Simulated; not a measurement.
# As (puckered monolayer): the gap up the ladder of methods

What gap does each level of theory give for As (puckered monolayer), and in what time?

Main program and level: unnamed code; density functionals, hybrids and G0W0, plane waves, PAW.

In doubt: masses and optical values from hybrid runs of this build are listed as unsure (step 5), which bears on the screening that GW takes from such a start.

### 1. Set-up

The cell holds 4 atoms: 4 As. Its edges and angles: a = 4.175 Å, b = 3.758 Å, c = 28.000 Å, α = 90.0°, β = 90.0°, γ = 90.0°. Vacuum lies along c.

The structure was relaxed with LDA. The runs that relaxed it are not among those shown. The Coulomb interaction is cut off across the vacuum.

The logs state that the PAW files were generated under PBE.

### 2. LDA on the 6×6×1 mesh

Levels along a band path and on the mesh show where this functional puts the band edges.

This step: DFT, LDA, plane waves, PAW; PAW set soft_1.

input.yaml

```yaml
crystal:
  lattice:
    - [4.1751185737, 0.0, 0.0]
    - [0.0, 3.7577730701, 0.0]
    - [0.0, 0.0, 28.0]
  atoms:
    - { symbol: As, position: [0.0515937423, 0.0, 0.5426571205] }
    - { symbol: As, position: [0.4484062577, 0.5, 0.5426571205] }
    - { symbol: As, position: [0.5515937423, 0.5, 0.4573428795] }
    - { symbol: As, position: [0.9484062577, 0.0, 0.4573428795] }
  periodic: [true, true, false]
kpoints:
  mp_grid: { grid: [6, 6, 1] }
  band_path:
    path: [[0, 0, 0], [0.5, 0, 0], [0.5, 0.5, 0], [0, 0.5, 0], [0, 0, 0]]
    npoints: 10
hamiltonian:
  xc: lda
  pseudopotentials: { kind: paw, paw: { folder: soft_1 }, xc_functional: pbe }
scf:
  occupations: { method: fermi_dirac, width: 0.02 }
  n_extra_bands: 5
output:
  eigenvalues: true
  write_density: true
  write_potential: true
  elf: true
  volumetric_format: npy
```

Launch:

```console
$ dft run input.yaml --threads 4 --pin off --max-ram 17510MiB --backend cpu --events-out ev --progress --plain --runs-dir out
```

Numbers of over 12 decimals in the logs are rounded to 6 here.

The program printed:

```text
scf.n_extra_bands = 5 over 30 filled bands (N_el = 60.0): the run solves 35 bands
Engine: dft, aarch64-unknown-linux-gnu
Pseudopotentials: kind: paw
Pseudopotential: As, paw, valence charge 15, recommended cutoff 420 eV (normal), soft_1/As.paw
Functional definition: SPW92
  exchange = slater_x
  correlation = pw_c
Crystal: 4 atoms, lattice volume = 439.296 Å³
Basis set: ecut = 420 eV, 8597 PW (Γ)
Bands: 35, of which v1, the nominal top of the filled ones, is band 30 counted from 1 (29 counted from 0)
Symmetry: 8 space group operations
Space group: Pmna (ITA 53), of the structure as read, at distance tolerance 7.6e-5 Å
k-points: 16 of 36
Non-local potential: As, projectors of the file, l = 0: 2, l = 1: 2, l = 2: 3, l = 3: 1
PAW form: soft (Blöchl's): semilocal exchange-correlation on the pseudo side does not see the compensation charge
PAW frozen core: As, regenerated for the run's functional, and the local potential with it (the file was generated under x = pbe(κ = 0.804, μ = 0.219515), c = pbe(β = 0.066725))
PAW one-centre angular grid: As, 590 points (default); XC on 64 Gauss nodes
Initial density: superposition of atomic densities (neutral atoms: chi_scale 0, normalization atom)
Initial wavefunctions: pseudopotential atomic-orbital guess
Functional: x = slater, c = lda
iter 1 solved again at ethr=1.03e-3 eV; its pass at ethr=3.10e-3 eV (dr2=6.16e-1 eV) is discarded
SCF iter   1: F=—  HF=-19094.262992 eV  |F-HF|=—  |Δ(HF+E_count)|=         —  Δρ=1.20e-2  dr2=6.14e-1  ethr=1.03e-3  ⟨swp⟩=2.0  Hψ=3778  notcnv=0
preconditioner: auto → Resta (q_TF=auto, 1.958 Å⁻¹)  ε∞=1.8  [insulator: Δε(μ)=0.529 eV  Ē_g=8.928 eV  σ=0.020 eV  W_gap=1.00  n_scr=56 (ndim 8)  ℏωp=7.9 eV  f_vac=0.759  D(μ)=0.00/eV (n_scr^D=0)  ε∞_Penn≈1.8  vacuum switching on, ρ_ref=5.8e-3 e/Å³]
SCF iter   2: F=—  HF=-19094.107936 eV  |F-HF|=—  |Δ(HF+E_count)|=   1.55e-1  Δρ=5.99e-3  dr2=1.29e-1  ethr=1.02e-3  ⟨swp⟩=3.6  Hψ=859  notcnv=0
SCF iter   3: F=—  HF=-19094.073271 eV  |F-HF|=—  |Δ(HF+E_count)|=   3.47e-2  Δρ=1.11e-3  dr2=1.74e-2  ethr=2.15e-4  ⟨swp⟩=3.6  Hψ=1016  notcnv=0
SCF iter   4: F=—  HF=-19094.068802 eV  |F-HF|=—  |Δ(HF+E_count)|=   4.47e-3  Δρ=3.74e-4  dr2=4.20e-4  ethr=2.90e-5  ⟨swp⟩=4.1  Hψ=986  notcnv=0
SCF iter   5: F=—  HF=-19094.068949 eV  |F-HF|=—  |Δ(HF+E_count)|=   1.47e-4  Δρ=5.79e-5  dr2=1.37e-5  ethr=7.00e-7  ⟨swp⟩=3.4  Hψ=1292  notcnv=0
SCF iter   6: F=—  HF=-19094.068948 eV  |F-HF|=—  |Δ(HF+E_count)|=   1.16e-6  Δρ=2.63e-5  dr2=2.68e-6  ethr=2.28e-8  ⟨swp⟩=3.0  Hψ=1156  notcnv=0
SCF iter   7: F=—  HF=-19094.068949 eV  |F-HF|=—  |Δ(HF+E_count)|=   7.57e-7  Δρ=4.49e-6  dr2=1.58e-7  ethr=4.47e-9  ⟨swp⟩=3.8  Hψ=1244  notcnv=0
SCF iter   8: F=-19094.068949 eV  HF=-19094.068949 eV  |F-HF|=1.82e-11  |Δ(HF+E_count)|=   1.33e-7  Δρ=4.65e-7  dr2=2.01e-9  ethr=1.67e-10  ⟨swp⟩=7.4  Hψ=1588  notcnv=0
SCF 1 converged in 8 iterations: F = -19094.068949 eV  dr2 = 2.01e-9
[...]
NSCF: frozen V_eff on 41 k-points
WARN: The output density's exchange-correlation potential varies sharply where the density is thin. Do not read a vacuum level from v_tot or v_xc, or from such a field of the output density. On a cell that repeats whose density bears no net charge and no dipole along the vacuum's axis use v_es (v_loc + v_h of the components); under efield.dipole_correction with no amplitude use v_es + v_field, which holds any externa [...]
SCF converged after 8 iterations
Free energy (F): -19094.068949 eV
Harris-Foulkes:  -19094.068949 eV  (|F-HF|=1.82e-11)
Internal energy: -19094.068919 eV  (E = F + TS)
E sigma→0 (E₀):  -19094.068934 eV
Entropy (-TS):   -0.000030 eV (-0.007 meV/atom)
Fermi energy:    -4.183367 eV
--- Per-component energies (eV) ---
  E_band       = -1824.744178
  E_kinetic    = 389.624851
  E_local      = -122661.455221  (includes V_loc(G=0)·N_el)
  E_nonlocal   = -1557.272481
  E_hartree    = 61385.836964
  E_xc         = -279.836877
  E_vxc        = -294.440499  (∫ρ·V_xc dr)
  E_paw        = -7728.761308  (= ΣΔE_a)
  E_vpaw       = -472.861921  (= ΣTr[D̂ρ^β])
  E_aug_tail   = -0.000028  (compensation charges beyond the density's cutoff)
  E_ewald      = 51349.494264
  E_core_change = 8.300916  (= ΣΔE_core)
  E_smearing   = -0.000030  (= −TS)
  E_closure    = 0.000000  (closes the sum)
  Σ components = -19094.068949   (vs F -19094.068949, Δ=0.00e0)
--- Band table (eV; the first three rows and the last of 16) ---
  k-point 0: bands = [... 26 lower, -8.1182, -6.4167, -6.2390, -4.4485, -4.0563, -2.5650, -1.7661 (-1.7661°), -0.8806, ... 1 higher]
  k-point 1: bands = [... 26 lower, -8.2596, -6.2769, -6.2013, -4.8127, -3.7926, -2.1301, -1.6925 (-1.6925°), -1.2864, ... 1 higher]
  k-point 2: bands = [... 26 lower, -7.5521, -6.1137, -5.8621, -5.7610, -3.6346, -3.0224, -2.9531, -1.7759, ... 1 higher]
  k-point 15: bands = [... 26 lower, -8.8134, -8.8134, -6.4516, -6.4516, -1.7586, -1.7586, 0.5941, 0.5941, ... 1 higher]
  ° read free of the cell's end (the report's vacuum.weakly_bound_levels)
```

Elapsed: 8.4 s, on 4 threads of Arm Neoverse V2, shared host; peak memory 0.83 GiB; 32 s of CPU time.

Reading the cycles: dr2 is the Hartree energy of the density residual (eV), the measure of convergence; HF is the Harris–Foulkes estimate of the energy, which meets the free energy F at convergence.

Numbers from this step:

| Item | Value |
| --- | --- |
| filled bands | 30 |
| gap | 0.1378 eV |
| valence top at | k = (0.350, 0.000, 0.000) |
| conduction bottom at | Γ |
| least direct gap | 0.2960 eV |
| cell height | 28.00 Å |
| thickness between outer atoms | 2.389 Å |
| ionisation potential (top face) | 4.194 eV |
| electron affinity (top face) | 4.056 eV |

Over mesh and path the gap is 0.138 eV, from k = (0.350, 0.000, 0.000) to k = Γ. The least direct gap found is 0.296 eV, at k = (0.350, 0.000, 0.000). The program's warnings for this run: xc potential rough in thin density.

### 3. LDA+SOC on the 8×8×1 mesh

This run has two-component orbitals with spin-orbit coupling.

This step: DFT, LDA with spin-orbit coupling, plane waves, PAW; PAW set soft_1.

input.yaml: that of step 2 with these lines changed.

```diff
@@ -12,3 +12,3 @@
 kpoints:
-  mp_grid: { grid: [6, 6, 1] }
+  mp_grid: { grid: [8, 8, 1] }
   band_path:
@@ -18,11 +18,10 @@
   xc: lda
-  pseudopotentials: { kind: paw, paw: { folder: soft_1 }, xc_functional: pbe }
+  pseudopotentials: { kind: paw_fr, paw: { folder: soft_1 }, xc_functional: pbe }
 scf:
   occupations: { method: fermi_dirac, width: 0.02 }
-  n_extra_bands: 5
+  n_extra_bands: 10
+magnetization:
+  noncollinear: true
+  spin_orbit: true
 output:
   eigenvalues: true
-  write_density: true
-  write_potential: true
-  elf: true
-  volumetric_format: npy
```

The program printed:

```text
[...]
non-collinear run that drives no moment, with spin-orbit: no starting moment large enough to seed its density (crystal.atoms[].spin), no starting occupations that ask for one, no magnetisation constraint and no magnetic field, so the semilocal B_xc is pinned to zero
Crystal: 4 atoms, lattice volume = 439.296 Å³
Basis set: ecut = 420 eV, 8597 PW (Γ)
Bands: 70, of which v1, the nominal top of the filled ones, is band 60 counted from 1 (59 counted from 0)
Symmetry: 8 space group operations + 8 with time reversal
[...]
k-points: 25 of 64
Projection manifold: j_resolved (fully-relativistic pseudo-atomic orbitals)
[...]
SCF iter   1: F=—  HF=-19094.722798 eV  |F-HF|=—  |Δ(HF+E_count)|=         —  Δρ=1.20e-2  dr2=6.21e-1  dr2_m=0.00e0 (ungated)  ethr=1.03e-3  |M|=0.00e0 ∫|m|=0.00e0 μB  |m|>n=0.0e0 m-floor=0.0e0 τ_xc=0.0e0  β_m=0.30  ⟨swp⟩=2.1  Hψ=6559  notcnv=0
[...]
site 1: m = (+0.0000, +0.0000, +0.0000) μB, |m| = 0.0000 μB  (R = 1.00 Å)
  site 2: m = (+0.0000, +0.0000, +0.0000) μB, |m| = 0.0000 μB  (R = 1.00 Å)
  site 3: m = (+0.0000, +0.0000, +0.0000) μB, |m| = 0.0000 μB  (R = 1.00 Å)
Free energy (F): -19094.526819 eV
[...]
Internal energy: -19094.526408 eV  (E = F + TS)
E sigma→0 (E₀):  -19094.526613 eV
Entropy (-TS):   -0.000411 eV (-0.103 meV/atom)
Fermi energy:    -4.110162 eV
[...]
--- Band table (eV; the first three rows and the last of 25) ---
  k-point 0: bands = [... 56 lower, -6.1909, -6.1909, -4.4361, -4.4361, -4.0629, -4.0629, -2.5617, -2.5617, ... 6 higher]
  k-point 1: bands = [... 56 lower, -6.1934, -6.1934, -4.6423, -4.6423, -3.9144, -3.9144, -1.7747 (-1.7747°), -1.7747 (-1.7747°), ... 6 higher]
  k-point 2: bands = [... 56 lower, -5.9794, -5.9794, -5.2245, -5.2245, -3.4829, -3.4829, -3.0107, -3.0107, ... 6 higher]
  k-point 24: bands = [... 56 lower, -6.4981, -6.4981, -6.4045, -6.4045, -1.7834, -1.7834, -1.7408, -1.7408, ... 6 higher]
  ° read free of the cell's end (the report's vacuum.weakly_bound_levels)
[key lines of the parts left out:]
SCF converged after 8 iterations
Magnetization: |M| = 0.0000 μB,  M = (+0.0000, +0.0000, +0.0000) μB
```

It took 1.8 min on 4 threads; peak memory 2.4 GiB.

This step gave:

```
filled bands                    : 60
gap                             : 0.1091 eV
valence top at                  : k = (0.375, 0.000, 0.000)
conduction bottom at            : Γ
least direct gap                : 0.2246 eV
cell height                     : 28.00 Å
thickness between outer atoms   : 2.389 Å
ionisation potential (top face) : 4.172 eV
electron affinity (top face)    : 4.063 eV
```

Over mesh and path the gap is 0.109 eV, from k = (0.375, 0.000, 0.000) to k = Γ. The least direct gap found is 0.225 eV, at k = (0.375, 0.000, 0.000). LDA+SOC against LDA: 0.109 − 0.138 = −0.029 eV. The runs also differ in mesh (6×6×1 and 8×8×1), and the valence top lies at another k point, so how much of this comes from spin-orbit coupling alone is not known.

### 4. HSE06 on the 2×4×1 mesh

HSE06 mixes in a quarter of exact exchange at short range.

This step: DFT, HSE06, plane waves, PAW; PAW set soft_1.

input.yaml, the sections that differ from step 3:

```yaml
kpoints:
  mp_grid: { grid: [2, 4, 1] }
hamiltonian:
  xc: hse06
  pseudopotentials: { kind: paw, paw: { folder: soft_1 } }
scf:
  occupations: { method: fermi_dirac, width: 0.03 }
  n_extra_bands: 5
# crystal, output: as in step 3
# magnetization: removed
```

The program printed:

```text
[...]
exact exchange: scf.exx.singularity resolves to wigner_seitz, which cuts the screened interaction at the faces of the exchange supercell's Wigner-Seitz cell, so that each pair interacts once, at the shortest of its separations (the periodic images that this leaves out come, for a point-like exchange hole, to about 0.012 eV on a filled level). The cut falls within the interaction's reach, and what an exchange supercel [...]
[...]
k-point 0: bands = [... 26 lower, -8.5118, -6.6452, -6.4360, -4.5369, -3.4805, -2.0288, -1.0796, -0.3368, ... 1 higher]
  k-point 1: bands = [... 26 lower, -8.3991, -6.3638, -6.1748, -5.3955, -2.8526, -2.3907, -1.6121, -0.0349, ... 1 higher]
  k-point 2: bands = [... 26 lower, -6.7871, -6.7871, -6.4912, -6.4912, -2.6471, -2.6471, -2.5098, -2.5098, ... 1 higher]
  k-point 5: bands = [... 26 lower, -9.2344, -9.2344, -6.7336, -6.7336, -1.0610, -1.0610, 1.2678, 1.2678, ... 1 higher]
  the weakly bound empty levels are not read free of the cell's end (exact_exchange)
[key lines of the parts left out:]
Free energy (F): -19428.783753 eV
Fermi energy:    -4.008656 eV
```

Wall time 33 s (4 threads); peak memory 4.6 GiB.

This step gave:

```
gap                             : 1.056 eV
valence top at                  : k = Γ
conduction bottom at            : k = Γ
least direct gap                : 1.056 eV
ionisation potential (top face) : 4.537 eV
electron affinity (top face)    : 3.480 eV
exact-exchange fraction         : 0.25
```

Over mesh the gap is 1.056 eV, direct, at k = Γ. HSE06 against LDA: 1.056 − 0.138 = +0.918 eV. The runs also differ in mesh (6×6×1 and 2×4×1), and the valence top lies at another k point, so how much of this comes from the functional alone is not known.

### 5. G0W0@HSE06, 2×4×1 mesh, 498 empty bands, screening to 63 eV, PAW set soft_1 files

G0W0 replaces the xc potential by a self-energy built once from the orbitals of the start. Levels are corrected in the window of bands that the input names, at points of the mesh.

This step: G0W0 on HSE06, plane waves, PAW; PAW set soft_1.

input.yaml: that of step 4 with these lines changed.

```diff
@@ -17,5 +17,8 @@
 scf:
-  occupations: { method: fermi_dirac, width: 0.03 }
-  n_extra_bands: 5
-output:
-  eigenvalues: true
+  occupations: { method: fixed }
+gw:
+  n_empty_bands: 498
+  ecut_chi: 63
+  qp_bands: [v2, c2]
+  qp_kpoints: band_edges
+  screening: { model: contour_deformation }
```

The program printed:

```text
[...]
davidson cushion auto → on  (no smearing: the cushion is to keep the highest requested band from converging to the state above it; pin scf.eigensolver.cushion to override)
Crystal: 4 atoms, lattice volume = 439.296 Å³
Basis set: ecut = 420 eV, 8597 PW (Γ)
Bands: 36, of which v1, the nominal top of the filled ones, is band 30 counted from 1 (29 counted from 0)
Symmetry: 8 space group operations
[...]
k-points: 6 of 8
[...]
1    31     -2.8527    -6.8553    -3.0983   -10.0722  0.7410    -2.7333    -2.7342  root
     1    32     -2.3909    -9.2369    -3.4810   -13.0566  0.7224    -2.0424    -2.0523  root
[...]
5    29     -6.7337   -15.5476     1.7123   -13.8137  0.7048    -6.7553    -6.7553  root
     5    30     -6.7337   -15.5476     1.7123   -13.8137  0.7048    -6.7553    -6.7553  root
     5    31     -1.0612    -7.6105    -3.5201   -11.3013  0.7271    -0.8888    -0.8905  root
     5    32     -1.0612    -7.6105    -3.5201   -11.3013  0.7271    -0.8888    -0.8905  root
[key lines of the parts left out:]
Free energy (F): -19428.783753 eV
Fermi energy:    -4.536994 eV
```

Elapsed: 11 min, on 4 threads; peak memory 4.6 GiB; 43 min of CPU time.

This step gave:

```
bands summed                                    : 528
plane waves in the screening matrix             : 521
G0W0 gap over the corrected points              : 1.172 eV
k of the valence top                            : 0, 0, 0
k of the conduction bottom                      : 0, 0, 0
starting gap on the mesh                        : 1.056 eV
Z at the valence top                            : 0.7210
Z at the conduction bottom                      : 0.7434
least direct G0W0 gap over the corrected points : 1.172 eV
```

Over 5 of 6 irreducible mesh points the G0W0 gap is 1.172 eV, direct, at k = Γ. The HSE06 gap of this run on the mesh is 1.056 eV. The two states that bound the G0W0 gap lie that far apart at the start, so the correction of the gap is 1.172 − 1.056 = +0.116 eV. The program's warnings for this run: coarse exchange mesh.

### 6. The ladder

Each gap is the least one over the points named; times are wall times on shared hosts, not benchmarks. A G0W0 time includes the run's own self-consistent start.

| level | mesh | files, cutoff | bands summed, screening | points | gap (eV) | valence top | conduction bottom | least direct gap (eV) | time |
| --- | --- | --- | --- | --- | --- | --- | --- | --- | --- |
| LDA | 6×6×1 | soft_1 PAW, 420 eV | - | mesh and path | 0.138 | (0.350, 0.000, 0.000) | Γ | 0.296 | 8.4 s |
| LDA+SOC | 8×8×1 | soft_1 PAW, 420 eV | - | mesh and path | 0.109 | (0.375, 0.000, 0.000) | Γ | 0.225 | 1.8 min |
| HSE06 | 2×4×1 | soft_1 PAW, 420 eV | - | mesh | 1.056 | Γ | Γ | 1.056 | 33 s |
| G0W0@HSE06 | 2×4×1 | soft_1 PAW, 420 eV | 528, 63 eV | 5 of 6 irreducible mesh points | 1.172 | Γ | Γ | 1.172 | 11 min |

### 7. Results

```yaml
lda_over_mesh_and_path: 0.138 eV
lda_soc_over_mesh_and_path: 0.109 eV
hse06_over_mesh: 1.056 eV
g0w0_hse06_over_5_of_6_irreducible_mesh_points: 1.172 eV
known_limits: finite bands, screening cutoff and k mesh; no spin-orbit coupling in G0W0; crude mesh
```

The rows run from 0.109 eV (LDA+SOC) to 1.172 eV (G0W0@HSE06). They differ in mesh and the points over which the gap was sought as well as in level, so only pairs that share these are like for like. No two rows share mesh, files, cutoffs and edge points. G0W0@HSE06 moves the gap of its own start on the mesh by 1.172 − 1.056 = +0.116 eV, between the same two levels. Both edges that HSE06 shows over mesh lie at k points where levels were corrected. Levels at other points were not corrected, so a lower G0W0 gap elsewhere in the zone is not ruled out. What spin-orbit coupling does to the G0W0 levels was not computed, so no sum with the G0W0 gap is formed. For G0W0@HSE06: no second run with other bands and screening cutoff is shown, so the distance to the basis limit is not known. For G0W0@HSE06: the program's warnings for this run: coarse exchange mesh. The G0W0 runs are scalar-relativistic. No pair of G0W0 runs that differ in the mesh alone is shown (2×4×1 is a supercell whose nearest images lie 8 Å apart), so the error from the mesh is not known here. G0W0 is shown with one set of atomic data (soft_1 PAW), so the error from the files is not known here. The 2×4×1 mesh is crude for this cell: the images of its supercell lie only 8 Å apart.

[Paths, hosts, dates, memory and timing lines, banners, echoed tables and standing remarks are left out of the program output.]

[Logs are printed without paths, hosts, clocks, repeated set-up lines and the standing remarks that a program may print on its own settings, such as how far it seeks lower states.]

[Runs of the session that timed out or met a known fault of the program may be left out.]

[Cells called generated may have been cut or substituted from an entry of the Crystallography Open Database or the Materials Project.]

[Hosts, paths, dates, database ids (printed as entryN), source tags and the programs' standing remarks are cut or masked in the printed files.]
